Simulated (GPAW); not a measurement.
# A GW run on CsBr (honeycomb monolayer) in GPAW, with inputs changed

What do changed inputs do to GW on CsBr (honeycomb monolayer)?

Main program and level: GPAW 26.7.0; LDA and many-body steps on it, plane waves.

## (1) Set-up

The cell holds 2 atoms: 1 Cs and 1 Br. Its edges and angles: a = 5.778 Å, b = 5.778 Å, c = 11.400 Å, α = 90.0°, β = 90.0°, γ = 120.0°. Vacuum lies along c.

Structure file:

```
Cs Br
1.0
     5.77813    0.00000    0.00000
    -2.88906    5.00400    0.00000
     0.00000    0.00000   11.40000
Cs Br
1 1
Direct
  0.33333 0.66667 0.49961
  0.66667 0.33333 0.50038
```

The structure was relaxed with LDA. The runs that relaxed it are not among those shown. Spin-orbit coupling is left out unless a step names it.

## (2) Base

This step: GPAW 26.7.0; G0W0 on LDA, plane waves, PAW.

Now the one-shot GW correction: screening in the RPA, then the self-energy of the levels asked for.

File run.py:

```python
import json
import numpy as np
from gpaw.mpi import world
from gpaw.response.g0w0 import G0W0

gw = G0W0('full.gpw',
    filename='gw',
    kpts=[0, 4],
    bands=(6, 10),
    ecut=18,
    nbands=57,
    truncation='2D',
    integrate_gamma='sphere',
    q0_correction=True,
    frequencies={'type': 'nonlinear', 'domega0': 0.15, 'omega2': 15.0},
    eta=0.1,
    nblocksmax=True)
gw.calculate()
res = {mode: {k: v for k, v in r.items() if k != 'sigma_eskwn'}
       for mode, r in gw.all_results.items()}

if world.rank == 0:
    with open('result.json', 'w') as f:
        json.dump(res, f, default=lambda x: x.tolist())
```

Command:

```console
$ mpirun -n 4 gpaw python run.py
```

Numbers of over 12 decimals in the logs are rounded to 6 here.

Output:

```text
Using integrator: PointIntegrator
NonLinearFrequencyDescriptor(from 0.000 to 39.532 eV, 127 points)
Nonperiodic BCs:  [False False  True]
Using integrator: PointIntegrator
NonLinearFrequencyDescriptor(from 0.000 to 39.532 eV, 127 points)
Nonperiodic BCs:  [False False  True]
Applying analytical 2D correction to W:
    Evaluating Gamma point contribution to W on a 13x13x1 grid
  ___  _ _ _
 |   || | | |
 | | || | | |
 |__ ||_____|
 |___|

BZ k-points: Symmetries present (total): 6

  [... matrices ...]
36 k-points: 6 x 6 x 1 Monkhorst-Pack grid + [1/12,1/12,0.000000]
7 k-points in the irreducible part of the Brillouin zone
       k-points in crystal coordinates                weights
   0:     0.00000000    0.00000000    0.00000000          1/36
   1:     0.16666667    0.00000000    0.00000000          6/36
   2:     0.33333333   -0.16666667    0.00000000          6/36
   3:     0.33333333    0.00000000    0.00000000          6/36
   4:     0.33333333    0.33333333    0.00000000          2/36
   5:     0.50000000    0.33333333    0.00000000         12/36
   6:     0.50000000    0.50000000    0.00000000          3/36

Distributing spins, k-points and bands (1 x 2 x 4) over 1 process
Number of blocks: 4

Quasi particle states:
k-points (IBZ indices): [0, 4]
Band range: (6, 10)
  [... matrices ...]
Computational parameters:
Plane wave cut-off: 18 eV
Number of bands: 57
Coulomb cutoff: 2D
Broadening: 0.1 eV

fxc modes: GW
Kernel: RPA
Using full-frequency real axis integration
Summing all q:

Calculating screened Coulomb potential
2D Coulomb truncation
NonLinearFrequencyDescriptor(from 0.000 to 39.532 eV, 127 points)
Removing empty qpoint cache files...

Calculating chi0 body with:
    Ground state adapter containing:
    Number of spins: 1
    Number of kpoints: 36
    Number of irreducible kpoints: 7
    Number of completely occupied states: 8
    Number of partially occupied states: 8
    Occupied states memory: 6.15234375 M / cpu

    Linear response parametrization:
    q_c: [1.3877787807814457e-17, 1.3877787807814457e-17, 0.0]
    Number of frequency points: 127
    Planewave cutoff: 18.0
    Number of bands: 57
    Number of planewaves: 49
    Broadening (eta): 0.1
    comm.size: 4
    kncomm.size: 1
    blockcomm.size: 4

    Memory estimate of potentially large arrays:
        chi0_wGG: 1.163204 M / cpu
Integrating chi0 body.

Symmetries of q_c:
    Direct symmetries (Uq -> q): 6
    Indirect symmetries (TUq -> q): 6
In total 12 allowed symmetries.

  [... matrices ...]
7 groups of equivalent kpoints. 80.555556% reduction.

Integral kind: spectral function
Integrating chi0 head and wings.

Symmetries of q_c:
    Direct symmetries (Uq -> q): 6
    Indirect symmetries (TUq -> q): 6
In total 12 allowed symmetries.

  [... matrices ...]
7 groups of equivalent kpoints. 80.555556% reduction.

Integral kind: spectral function wings

Calculating chi0 body with:
    Ground state adapter containing:
    Number of spins: 1
    Number of kpoints: 36
    Number of irreducible kpoints: 7
    Number of completely occupied states: 8
    Number of partially occupied states: 8
[... the further q-points ...]

Results:
f:      Occupation numbers
eps:     KS-eigenvalues [eV]
vxc:     KS vxc [eV]
exx:     Exact exchange [eV]
sigma:   Self-energies [eV]
dsigma:  Self-energy derivatives
Z:       Renormalization factors
qp:      QP-energies [eV]

k-point 0 (0): (0.000, 0.000, 0.000)                GW
band       f     eps     vxc     exx   sigma  dsigma       Z      qp
                                                                   GW
   6   1.000  -4.243 -14.893 -18.575   1.704  -0.205   0.830  -5.884
   7   1.000  -4.018 -14.594 -18.393   1.628  -0.193   0.838  -5.838
   8   0.000   0.247  -4.445  -1.755  -1.188  -0.086   0.920   1.630
   9   0.000   1.924  -3.903  -1.669  -0.942  -0.077   0.928   3.124

k-point 1 (4): (0.333, 0.333, 0.000)                GW
band       f     eps     vxc     exx   sigma  dsigma       Z      qp
                                                                   GW
   6   1.000  -4.096 -14.385 -18.202   1.624  -0.199   0.834  -5.925
   7   1.000  -3.857 -15.779 -19.356   1.710  -0.175   0.851  -5.444
   8   0.000   1.491  -6.250  -2.818  -1.356  -0.113   0.899   3.358
   9   0.000   1.864  -5.635  -2.337  -1.258  -0.097   0.911   3.723
```

Wall time 36 s (4 MPI ranks of Arm Neoverse V1, shared host); peak memory 2 GiB.

This step gave:

| Property | Result |
| --- | --- |
| G0W0 gap on the points computed | 7.074 eV |
| least direct G0W0 gap on the computed points | 7.468 eV |
| Z at the valence top | 0.8510 |
| Z at the conduction bottom | 0.9205 |
| starting gap on the mesh | 4.104 eV |
| k of the valence top | 0.3333, 0.3333, 0 |
| k of the conduction bottom | 0, 0, 0 |

The gap on the mesh goes from 4.10 eV to 7.07 eV, a correction of +2.97 eV.

## (3) Response cutoff of 2 eV

run.py, as its differences from that of step 2:

```diff
@@ -9,4 +9,4 @@
     bands=(6, 10),
-    ecut=18,
-    nbands=57,
+    ecut=2,
+    nbands=28,
     truncation='2D',
```

Command:

```console
$ mpirun -n 4 gpaw python run.py
```

Output:

```text

--- the script ended with ---
AssertionError
```

Elapsed: 12 s, on 4 MPI ranks; peak memory 1.1 GiB.

The run stopped with an error after 12 s.

The fault put into this input: response cutoff of 2 eV.

## (4) The runs together

Times are wall times on 4 MPI ranks of Arm Neoverse V1, shared host, good to a factor of about two.

```tsv
run	mesh	bands	screening cutoff (eV)	DFT gap (eV)	gap on the mesh (eV)	direct (eV)	time
base	6×6×1	57	18	4.104	7.074	7.468	36 s
```

## (5) What came out

```json
{
 "base": "7.074 eV",
 "known limits": "not at the basis limit; no spin-orbit coupling"
}
```

**Reading.** Bands and cutoff are finite, so the gap is not at the basis limit. The miss can reach some tenths of an eV and take either sign; the mesh is an error of its own. These stock PAW sets were not made for GW; the filled d or f shell of Br lies in the frozen core, which bears on start and correction. In the G0W0 run levels were corrected at 2 k points alone, so a gap called «on the mesh» is the least over those, and an edge elsewhere would be missed. Mesh or cutoff lie under what a gap needs, so these runs test behaviour and cost; their gaps are not to be quoted. The many-body steps are scalar-relativistic: spin-orbit coupling is not in them.

[Paths, hosts, dates, memory and timing lines, banners, echoed tables and standing remarks are left out of the program output.]

[Logs are printed without paths, hosts, clocks, repeated set-up lines and the standing remarks that a program may print on its own settings, such as how far it seeks lower states.]

[Runs of the session that timed out or met a known fault of the program may be left out.]

[Hosts, paths, dates, database ids (printed as entryN), source tags and the programs' standing remarks are cut or masked in the printed files.]
